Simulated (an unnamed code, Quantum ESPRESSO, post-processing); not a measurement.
# honeycomb GeSe, layer by layer, part 3 of 7

Wanted: polarisability and band edges of honeycomb GeSe, layer by layer.

Quantum ESPRESSO 7.5; plane-wave DFT, PBE, SG15 norm-conserving pseudopotentials; geometry by the unnamed code with PAW datasets.

So far. Step 3 (Self-consistent run, 1 layer: no field): The run needed 10 iterations to bring the estimated error under 1e-09 Ry. Step 6 (Potential by pp.x, 1 layer): The slope in the vacuum is 0.100 eV/Å for an applied 0.10 V/Å, as it should be.

### Step 7. Bands along a path, 1 layer: no field

A bands run reads the converged density and follows the path given under K_POINTS.

The input, n1.f0.bands.in:

```
&control
  prefix = 'n1.f0.bands'
  outdir = './out'
  pseudo_dir = './pseudo'
  calculation = 'bands'
  tefield = .true.
  dipfield = .true.
/
&system
  ibrav = 0
  nat = 2
  ntyp = 2
  ecutwfc = 60
  ecutrho = 240
  occupations = 'smearing'
  smearing = 'fd'
  degauss = 0.004
  edir = 3
  emaxpos = 0.97
  eopreg = 0.04
  eamp = 0.0
  nbnd = 14
/
&electrons
  conv_thr = 1e-07
  mixing_beta = 0.4
  electron_maxstep = 120
  mixing_mode = 'local-TF'
/
ATOMIC_SPECIES
  Se  78.9710  Se_ONCV_PBE-1.2.upf
  Ge  72.6300  Ge_ONCV_PBE-1.2.upf
CELL_PARAMETERS angstrom
  3.67023076241959 0.00000000000000 -0.00000000000000
  -1.83511538120980 3.17851307800650 -0.00000000000000
  -0.00000000000000 -0.00000000000000 18.45000000000000
ATOMIC_POSITIONS crystal
  Se  0.666666666667 0.333333333333 0.460907443131
  Ge  0.333333333333 0.666666666667 0.539092556869
K_POINTS crystal_b
4
  0.0000000000 0.0000000000 0.0000000000 12
  0.5000000000 0.0000000000 0.0000000000 12
  0.3333333333 0.3333333333 0.0000000000 12
  0.0000000000 0.0000000000 0.0000000000 1
```

Launch:

```bash
cp -r out/n1.f0.save out/n1.f0.bands.save
cp out/n1.f0.xml out/n1.f0.bands.xml
OMP_NUM_THREADS=1 mpirun -n 4 pw.x -nk 4 -in n1.f0.bands.in > n1.f0.bands.out
```

Log:

```text
[banner, memory and clock lines left out]
Program PWSCF v.7.5 starts

          URL

     Presently no symmetry can be used with electric field

     Atomic positions and unit cell read from directory:
     ./out/n1.f0.bands.save/

     G-vector sticks info

     bravais-lattice index     =            0
     lattice parameter (alat)  =       6.9357  a.u.
     unit-cell volume          =    1452.4806 (a.u.)^3
     number of atoms/cell      =            2
     number of atomic types    =            2
     number of electrons       =        20.00
     number of Kohn-Sham states=           14
     kinetic-energy cutoff     =      60.0000  Ry
     charge density cutoff     =     240.0000  Ry
     Exchange-correlation= PBE
                           (   1   4   3   4   0   0   0)

     celldm(1)=   6.935731  celldm(2)=   0.000000  celldm(3)=   0.000000
     celldm(4)=   0.000000  celldm(5)=   0.000000  celldm(6)=   0.000000

     crystal axes: (cart. coord. in units of alat)
               a(1) = (   1.000000   0.000000  -0.000000 )
               a(2) = (  -0.500000   0.866025  -0.000000 )
               a(3) = (  -0.000000  -0.000000   5.026932 )

     reciprocal axes: (cart. coord. in units 2 pi/alat)
               b(1) = (  1.000000  0.577350  0.000000 )
               b(2) = (  0.000000  1.154701  0.000000 )
               b(3) = (  0.000000  0.000000  0.198928 )

     PseudoPot. # 1 for Se read from file:
     ./pseudo/Se_ONCV_PBE-1.2.upf
     Pseudo is Norm-conserving, Zval =  6.0
     Generated using ONCVPSP code by D. R. Hamann
     Using radial grid of  602 points,  6 beta functions with:
                l(1) =   0
                l(2) =   0
                l(3) =   1
                l(4) =   1
                l(5) =   2
                l(6) =   2

     PseudoPot. # 2 for Ge read from file:
     ./pseudo/Ge_ONCV_PBE-1.2.upf
     Pseudo is Norm-conserving, Zval = 14.0
     Generated using ONCVPSP code by D. R. Hamann
     Using radial grid of  602 points,  6 beta functions with:
                l(1) =   0
                l(2) =   0
                l(3) =   1
                l(4) =   1
                l(5) =   2
                l(6) =   2

     atomic species   valence    mass     pseudopotential
     Se                6.00    78.97100     Se( 1.00)
     Ge               14.00    72.63000     Ge( 1.00)

     No symmetry found

   Cartesian axes

     site n.     atom                  positions (alat units)
         1        Se     tau(   1) = (   0.5000000   0.2886751   2.3169503  )
         2        Ge     tau(   2) = (  -0.0000000   0.5773503   2.7099816  )

     number of k points=    37  Fermi-Dirac smearing, width (Ry)=  0.0040
                       cart. coord. in units 2pi/alat
        k(    1) = (   0.0000000   0.0000000   0.0000000), wk =   0.0540541
        k(    2) = (   0.0416667   0.0240563   0.0000000), wk =   0.0540541
        k(    3) = (   0.0833333   0.0481125   0.0000000), wk =   0.0540541
        k(    4) = (   0.1250000   0.0721688   0.0000000), wk =   0.0540541
        k(    5) = (   0.1666667   0.0962250   0.0000000), wk =   0.0540541
        k(    6) = (   0.2083333   0.1202813   0.0000000), wk =   0.0540541
        k(    7) = (   0.2500000   0.1443376   0.0000000), wk =   0.0540541
        k(    8) = (   0.2916667   0.1683938   0.0000000), wk =   0.0540541
        k(    9) = (   0.3333333   0.1924501   0.0000000), wk =   0.0540541
        k(   10) = (   0.3750000   0.2165064   0.0000000), wk =   0.0540541
        k(   11) = (   0.4166667   0.2405626   0.0000000), wk =   0.0540541
        k(   12) = (   0.4583333   0.2646189   0.0000000), wk =   0.0540541
        k(   13) = (   0.5000000   0.2886751   0.0000000), wk =   0.0540541
        k(   14) = (   0.4861111   0.3127314   0.0000000), wk =   0.0540541
        k(   15) = (   0.4722222   0.3367877   0.0000000), wk =   0.0540541
        k(   16) = (   0.4583333   0.3608439   0.0000000), wk =   0.0540541
        k(   17) = (   0.4444444   0.3849002   0.0000000), wk =   0.0540541
        k(   18) = (   0.4305556   0.4089564   0.0000000), wk =   0.0540541
        k(   19) = (   0.4166667   0.4330127   0.0000000), wk =   0.0540541
        k(   20) = (   0.4027778   0.4570690   0.0000000), wk =   0.0540541
        k(   21) = (   0.3888889   0.4811252   0.0000000), wk =   0.0540541
        k(   22) = (   0.3750000   0.5051815   0.0000000), wk =   0.0540541
        k(   23) = (   0.3611111   0.5292377   0.0000000), wk =   0.0540541
        k(   24) = (   0.3472222   0.5532940   0.0000000), wk =   0.0540541
        k(   25) = (   0.3333333   0.5773503   0.0000000), wk =   0.0540541
        k(   26) = (   0.3055556   0.5292377   0.0000000), wk =   0.0540541
        k(   27) = (   0.2777778   0.4811252   0.0000000), wk =   0.0540541
        k(   28) = (   0.2500000   0.4330127   0.0000000), wk =   0.0540541
        k(   29) = (   0.2222222   0.3849002   0.0000000), wk =   0.0540541
        k(   30) = (   0.1944444   0.3367877   0.0000000), wk =   0.0540541
        k(   31) = (   0.1666667   0.2886751   0.0000000), wk =   0.0540541
        k(   32) = (   0.1388889   0.2405626   0.0000000), wk =   0.0540541
        k(   33) = (   0.1111111   0.1924501   0.0000000), wk =   0.0540541
        k(   34) = (   0.0833333   0.1443376   0.0000000), wk =   0.0540541
        k(   35) = (   0.0555556   0.0962250   0.0000000), wk =   0.0540541
        k(   36) = (   0.0277778   0.0481125   0.0000000), wk =   0.0540541
        k(   37) = (   0.0000000   0.0000000   0.0000000), wk =   0.0540541

     Dense  grid:    91095 G-vectors     FFT dimensions: (  36,  36, 180)

     The potential is recalculated from file :
     ./out/n1.f0.bands.save/charge-density

     Adding external electric field

     Computed dipole along edir(3) :
        Dipole                0.0571 Ry au,          0.1452 Debye
        Dipole field          0.0005 Ry au,

        Potential amp.       -0.0331 Ry
        Total length         33.4708 bohr

     Starting wfcs are random

     Band Structure Calculation
     Davidson diagonalization with overlap

     ethr =  5.00E-10,  avg # of iterations = 53.1

     End of band structure calculation

          k = 0.0000 0.0000 0.0000 ( 11479 PWs)   bands (ev):

   -26.5944 -26.5944 -26.5074 -26.5074 -26.4826 -16.2079  -9.2257  -3.1471
    -2.9837  -2.9837  -0.4188   1.6883   1.6883   2.4020

          k = 0.0417 0.0241 0.0000 ( 11463 PWs)   bands (ev):

   -26.5945 -26.5942 -26.5076 -26.5074 -26.4824 -16.1902  -9.2203  -3.2619
    -3.0363  -3.0183  -0.2744   1.6106   1.7210   2.4324

          k = 0.0833 0.0481 0.0000 ( 11463 PWs)   bands (ev):

   -26.5947 -26.5935 -26.5081 -26.5075 -26.4820 -16.1376  -9.2060  -3.6644
    -3.1161  -3.0326   0.0191   1.4497   1.8095   2.5240

          k = 0.1250 0.0722 0.0000 ( 11437 PWs)   bands (ev):

   -26.5950 -26.5924 -26.5089 -26.5077 -26.4814 -16.0513  -9.1893  -4.1800
    -3.2616  -2.9993   0.1839   1.3938   1.9294   2.6732

          k = 0.1667 0.0962 0.0000 ( 11447 PWs)   bands (ev):

   -26.5954 -26.5910 -26.5100 -26.5079 -26.4805 -15.9335  -9.1816  -4.7007
    -3.4360  -2.9628   0.0675   1.5466   2.0507   2.8629

          k = 0.2083 0.1203 0.0000 ( 11425 PWs)   bands (ev):

   -26.5958 -26.5893 -26.5112 -26.5082 -26.4796 -15.7878  -9.2000  -5.1679
    -3.6216  -2.9437  -0.1791   1.7280   2.1486   3.0610

          k = 0.2500 0.1443 0.0000 ( 11411 PWs)   bands (ev):

   -26.5963 -26.5876 -26.5125 -26.5084 -26.4785 -15.6194  -9.2639  -5.5395
    -3.8040  -2.9673  -0.4126   1.7825   2.2106   3.2627

          k = 0.2917 0.1684 0.0000 ( 11415 PWs)   bands (ev):

   -26.5969 -26.5858 -26.5138 -26.5087 -26.4775 -15.4356  -9.3870  -5.7876
    -3.9724  -3.0574  -0.5672   1.6819   2.2371   3.5144

          k = 0.3333 0.1925 0.0000 ( 11395 PWs)   bands (ev):

   -26.5974 -26.5841 -26.5150 -26.5089 -26.4765 -15.2471  -9.5646  -5.9069
    -4.1188  -3.2195  -0.6227   1.4882   2.2370   3.8229

          k = 0.3750 0.2165 0.0000 ( 11391 PWs)   bands (ev):

   -26.5978 -26.5827 -26.5160 -26.5092 -26.4757 -15.0682  -9.7694  -5.9185
    -4.2377  -3.4303  -0.5955   1.2725   2.2223   4.0508

          k = 0.4167 0.2406 0.0000 ( 11372 PWs)   bands (ev):

   -26.5982 -26.5816 -26.5168 -26.5093 -26.4750 -14.9173  -9.9601  -5.8634
    -4.3250  -3.6454  -0.5236   1.0819   2.2038   4.0305

          k = 0.4583 0.2646 0.0000 ( 11372 PWs)   bands (ev):

   -26.5984 -26.5809 -26.5173 -26.5094 -26.4746 -14.8150 -10.0952  -5.7941
    -4.3784  -3.8110  -0.4519   0.9487   2.1894   3.9563

          k = 0.5000 0.2887 0.0000 ( 11342 PWs)   bands (ev):

   -26.5985 -26.5807 -26.5174 -26.5095 -26.4745 -14.7785 -10.1440  -5.7628
    -4.3964  -3.8744  -0.4218   0.9001   2.1841   3.9241

          k = 0.4861 0.3127 0.0000 ( 11364 PWs)   bands (ev):

   -26.5984 -26.5807 -26.5174 -26.5095 -26.4744 -14.7753 -10.1423  -5.7644
    -4.4388  -3.8630  -0.3836   0.9114   2.1534   3.9378

          k = 0.4722 0.3368 0.0000 ( 11366 PWs)   bands (ev):

   -26.5981 -26.5809 -26.5173 -26.5096 -26.4744 -14.7658 -10.1371  -5.7707
    -4.5491  -3.8376  -0.2811   0.9486   2.0689   3.9792

          k = 0.4583 0.3608 0.0000 ( 11354 PWs)   bands (ev):

   -26.5977 -26.5812 -26.5172 -26.5098 -26.4744 -14.7503 -10.1292  -5.7871
    -4.6934  -3.8105  -0.1484   1.0219   1.9512   4.0492

          k = 0.4444 0.3849 0.0000 ( 11366 PWs)   bands (ev):

   -26.5972 -26.5817 -26.5171 -26.5101 -26.4743 -14.7296 -10.1192  -5.8232
    -4.8382  -3.7868  -0.0320   1.1458   1.8264   4.1507

          k = 0.4306 0.4090 0.0000 ( 11348 PWs)   bands (ev):

   -26.5965 -26.5822 -26.5169 -26.5104 -26.4742 -14.7045 -10.1084  -5.8898
    -4.9540  -3.7681   0.0287   1.3249   1.7211   4.2883

          k = 0.4167 0.4330 0.0000 ( 11352 PWs)   bands (ev):

   -26.5957 -26.5828 -26.5167 -26.5108 -26.4742 -14.6762 -10.0981  -5.9906
    -5.0234  -3.7554   0.0226   1.5209   1.6738   4.4686

          k = 0.4028 0.4571 0.0000 ( 11350 PWs)   bands (ev):

   -26.5949 -26.5834 -26.5164 -26.5112 -26.4741 -14.6462 -10.0897  -6.1145
    -5.0473  -3.7499  -0.0354   1.5700   1.8205   4.6977

          k = 0.3889 0.4811 0.0000 ( 11354 PWs)   bands (ev):

   -26.5941 -26.5841 -26.5162 -26.5116 -26.4740 -14.6163 -10.0844  -6.2423
    -5.0383  -3.7524  -0.1204   1.5728   2.0229   4.9783

          k = 0.3750 0.5052 0.0000 ( 11366 PWs)   bands (ev):

   -26.5933 -26.5847 -26.5159 -26.5120 -26.4739 -14.5888 -10.0826  -6.3564
    -5.0105  -3.7630  -0.2091   1.5917   2.1854   5.3025

          k = 0.3611 0.5292 0.0000 ( 11376 PWs)   bands (ev):

   -26.5927 -26.5853 -26.5157 -26.5123 -26.4738 -14.5659 -10.0840  -6.4446
    -4.9764  -3.7794  -0.2837   1.6208   2.2922   5.6289

          k = 0.3472 0.5533 0.0000 ( 11376 PWs)   bands (ev):

   -26.5923 -26.5856 -26.5156 -26.5125 -26.4738 -14.5503 -10.0870  -6.4997
    -4.9475  -3.7960  -0.3325   1.6485   2.3449   5.6690

          k = 0.3333 0.5774 0.0000 ( 11382 PWs)   bands (ev):

   -26.5921 -26.5857 -26.5156 -26.5126 -26.4738 -14.5446 -10.0888  -6.5183
    -4.9355  -3.8038  -0.3494   1.6612   2.3578   5.6481

          k = 0.3056 0.5292 0.0000 ( 11364 PWs)   bands (ev):

   -26.5926 -26.5854 -26.5157 -26.5123 -26.4739 -14.5717 -10.0736  -6.4457
    -4.9961  -3.7566  -0.2839   1.5864   2.3493   5.7042

          k = 0.2778 0.4811 0.0000 ( 11366 PWs)   bands (ev):

   -26.5936 -26.5848 -26.5158 -26.5117 -26.4741 -14.6597 -10.0091  -6.2412
    -5.1646  -3.6117  -0.1098   1.3755   2.3638   5.4237

          k = 0.2500 0.4330 0.0000 ( 11393 PWs)   bands (ev):

   -26.5945 -26.5845 -26.5157 -26.5111 -26.4747 -14.8074  -9.8821  -5.9310
    -5.3726  -3.4117   0.1116   1.1499   2.3618   4.8691

          k = 0.2222 0.3849 0.0000 ( 11403 PWs)   bands (ev):

   -26.5952 -26.5848 -26.5153 -26.5103 -26.4754 -15.0012  -9.7046  -5.5650
    -5.5231  -3.2088   0.2597   1.0740   2.3063   4.3729

          k = 0.1944 0.3368 0.0000 ( 11411 PWs)   bands (ev):

   -26.5957 -26.5856 -26.5145 -26.5097 -26.4764 -15.2206  -9.5105  -5.6250
    -5.0996  -3.0438   0.2555   1.2225   2.2091   3.9478

          k = 0.1667 0.2887 0.0000 ( 11411 PWs)   bands (ev):

   -26.5958 -26.5869 -26.5133 -26.5091 -26.4775 -15.4453  -9.3426  -5.5570
    -4.6352  -2.9426   0.2236   1.4075   2.1241   3.5910

          k = 0.1389 0.2406 0.0000 ( 11437 PWs)   bands (ev):

   -26.5957 -26.5885 -26.5120 -26.5086 -26.4788 -15.6580  -9.2328  -5.3174
    -4.1779  -2.9098   0.2501   1.4374   2.1129   3.2937

          k = 0.1111 0.1925 0.0000 ( 11431 PWs)   bands (ev):

   -26.5954 -26.5902 -26.5107 -26.5082 -26.4800 -15.8461  -9.1858  -4.9137
    -3.7625  -2.9293   0.3263   1.3323   2.1017   3.0286

          k = 0.0833 0.1443 0.0000 ( 11447 PWs)   bands (ev):

   -26.5951 -26.5919 -26.5094 -26.5078 -26.4810 -16.0003  -9.1832  -4.3872
    -3.4215  -2.9749   0.3403   1.2614   2.0031   2.7749

          k = 0.0556 0.0962 0.0000 ( 11445 PWs)   bands (ev):

   -26.5947 -26.5932 -26.5083 -26.5076 -26.4818 -16.1144  -9.2006  -3.8082
    -3.1758  -3.0213   0.1231   1.3775   1.8534   2.5677

          k = 0.0278 0.0481 0.0000 ( 11451 PWs)   bands (ev):

   -26.5945 -26.5941 -26.5076 -26.5075 -26.4824 -16.1843  -9.2185  -3.3083
    -3.0403  -3.0303  -0.2319   1.5862   1.7323   2.4426

          k = 0.0000 0.0000 0.0000 ( 11479 PWs)   bands (ev):

   -26.5944 -26.5944 -26.5074 -26.5074 -26.4826 -16.2079  -9.2257  -3.1471
    -2.9837  -2.9837  -0.4188   1.6883   1.6883   2.4020

     XML data file, pseudopotentials, collected wavefunctions

```

Hardware: 4 MPI ranks of Arm Neoverse V1, shared host.

Read from the output:

* dipole along the normal: 0.03023 e·Å
* valence top, on the run's zero: -2.910 eV
* conduction bottom, on the run's zero: -0.6227 eV
* gap by band count: 2.287 eV

Band numbers count within the set of bands kept for display. The electronic bands at the labelled points (eV, zero at the highest filled level of the SCF mesh; v1 is the highest filled band, c1 the lowest empty one):

```
  point     v4     v3     v2     v1    c1    c2    c3    c4
      Γ  -6.31  -0.23  -0.06  -0.06  2.50  4.61  4.61  5.32
halfway  -6.34  -2.62  -0.88  -0.05  2.51  4.70  5.13  6.18
      M  -7.22  -2.84  -1.48  -0.95  2.50  3.82  5.10  6.84
halfway  -7.18  -3.07  -2.10  -0.84  2.94  4.44  4.59  7.39
      K  -7.17  -3.60  -2.02  -0.88  2.57  4.58  5.28  8.57
halfway  -6.42  -2.64  -1.71  -0.02  3.14  4.33  5.04  6.51
      Γ  -6.31  -0.23  -0.06  -0.06  2.50  4.61  4.61  5.32
```

The electronic bands as a text plot (rows in eV, shown from -7.2 to 5.3 only):

```
    5.1 |+   ++++++++++++++++++++    +++++++++++++++++++++++    +
    4.5 |+++++++++++++++         +++++++++++++      ++++    +++++
    4.0 |               +++++++++++           ++++++    ++++
    3.5 |                                               ++++
    3.0 |   ++++++              +++++++     ++++++++++++    ++
    2.4 |+++      ++++++++++++++       +++++                  +++
    1.9 |
    1.4 |
    0.9 |
    0.4 |
   -0.2 |***************                        *****************
   -0.7 |   *  *****    ***** ******************        ******
   -1.2 |    **     **********                        **  **
   -1.7 |      **            *****                  **  **
   -2.3 |        *                **************  **  **
   -2.8 |         *****************           ********
   -3.3 |                          *****  ****
   -3.8 |                               **
   -4.3 |
   -4.9 |
   -5.4 |
   -5.9 |
   -6.4 |***************                          ***************
   -7.0 |               **************************
         Γ                   M           K                      Γ
```

Along this path the valence top lies between K and Γ and the conduction bottom between Γ and M.

### Step 8. Polarisability from the dipole between 0 and 0.1 V/A, 1 layer

Numbers from this step:

```
change of slope in the vacuum : 0.09998 eV/Å
polarisability a cell         : 3.694 Å³
sheet polarisability 4πα/A    : 3.979 Å
```

Table of change of the potential energy, second field less first by z:

```
z (Å)  change of the potential energy, second field less first (eV)
    0                                                        -0.371
    1                                                        -0.633
    2                                                        -0.533
    3                                                        -0.433
    4                                                        -0.333
    5                                                        -0.233
    6                                                        -0.135
    7                                                       -0.0486
    8                                                      -0.00500
    9                                                        6.1e-4
   10                                                        7.0e-4
   11                                                        0.0161
   12                                                        0.0784
   13                                                         0.171
   14                                                         0.269
   15                                                         0.369
   16                                                         0.469
   17                                                         0.569
   18                                                         0.466
```

(Part 3 of 7 ends here.)

[Logs are printed without paths, hosts, clocks, repeated set-up lines and the standing remarks that a program may print on its own settings, such as how far it seeks lower states.]

[Hosts, paths, dates, database ids (printed as entryN), source tags and the programs' standing remarks are cut or masked in the printed files.]

[Maps of the electrostatic potential energy from the unnamed code leave out the sawtooth potential of an applied field or a dipole correction, so their vacuum need not be flat; planar profiles and work functions include it.]
